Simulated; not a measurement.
## CaMn3S4: relaxing a made-up structure

It takes space group Cmmm (No. 65, orthorhombic). The conventional cell has a = 7.341 Å, b = 10.371 Å, c = 3.684 Å, α = 90.00°, β = 90.00°, γ = 90.00°. Nearest to Mn lie 6 S at 2.50 to 2.51 Å. Nearest to Mn lie 6 S at 2.60 Å. Ca has 6 S at 2.69 to 2.70 Å nearest. Nearest to S lie 5 Mn at 2.50 to 2.60 Å and 1 Ca at 2.69 Å. Nearest to S lie 4 Mn at 2.51 to 2.60 Å and 2 Ca at 2.70 Å. Farther neighbours and most contacts between anions are not listed.

* method: DFT, PBEsol, plane-wave PAW, files of the set soft_1, scalar-relativistic, ferromagnetic start, cell and ions relaxed at zero pressure; PAW set soft_1 (and 1 further level or step)
* program: unnamed code
* settings of one run: cutoff 420 eV, 5×5×7 k-mesh, Fermi-Dirac occupations, smearing width 0.05 eV, collinear spin, PAW set soft 1, starting moments 4 4 4 0 0 0 0 0 μB
* cost: 2 runs, 2.2 min in all on 4 threads of Arm Neoverse V1, shared host (the runs of this entry)
* notes: In doubt: warnings of the run leave room for a lower electronic state, so energies may not be the lowest and differences between runs may mislead. The run is spin-polarised, with a total moment of 14.07 μB a cell (absolute 14.07). The program’s warnings: other magnetic order. Bands cross the Fermi level, so it is a metal or semimetal at this level. The program estimates, without running it, that another magnetic order lies lower than the one relaxed here.
* space group, relaxed: Cmmm
* conventional cell: a = 7.341, b = 10.371, c = 3.684 Å; α = 90.0°, β = 90.0°, γ = 90.0°
* volume per atom: 17.53 Å³ (guess 20.15)
* total moment: 14.07 μB in the cell of 8 atoms

CaMn3S4 relaxes to Cmmm with a = 7.341, b = 10.371 and c = 3.684 Å. The guessed volume was 15 % too large.

[Hosts, paths, dates, database ids (printed as entryN), source tags and the programs' standing remarks are cut or masked in the printed files.]
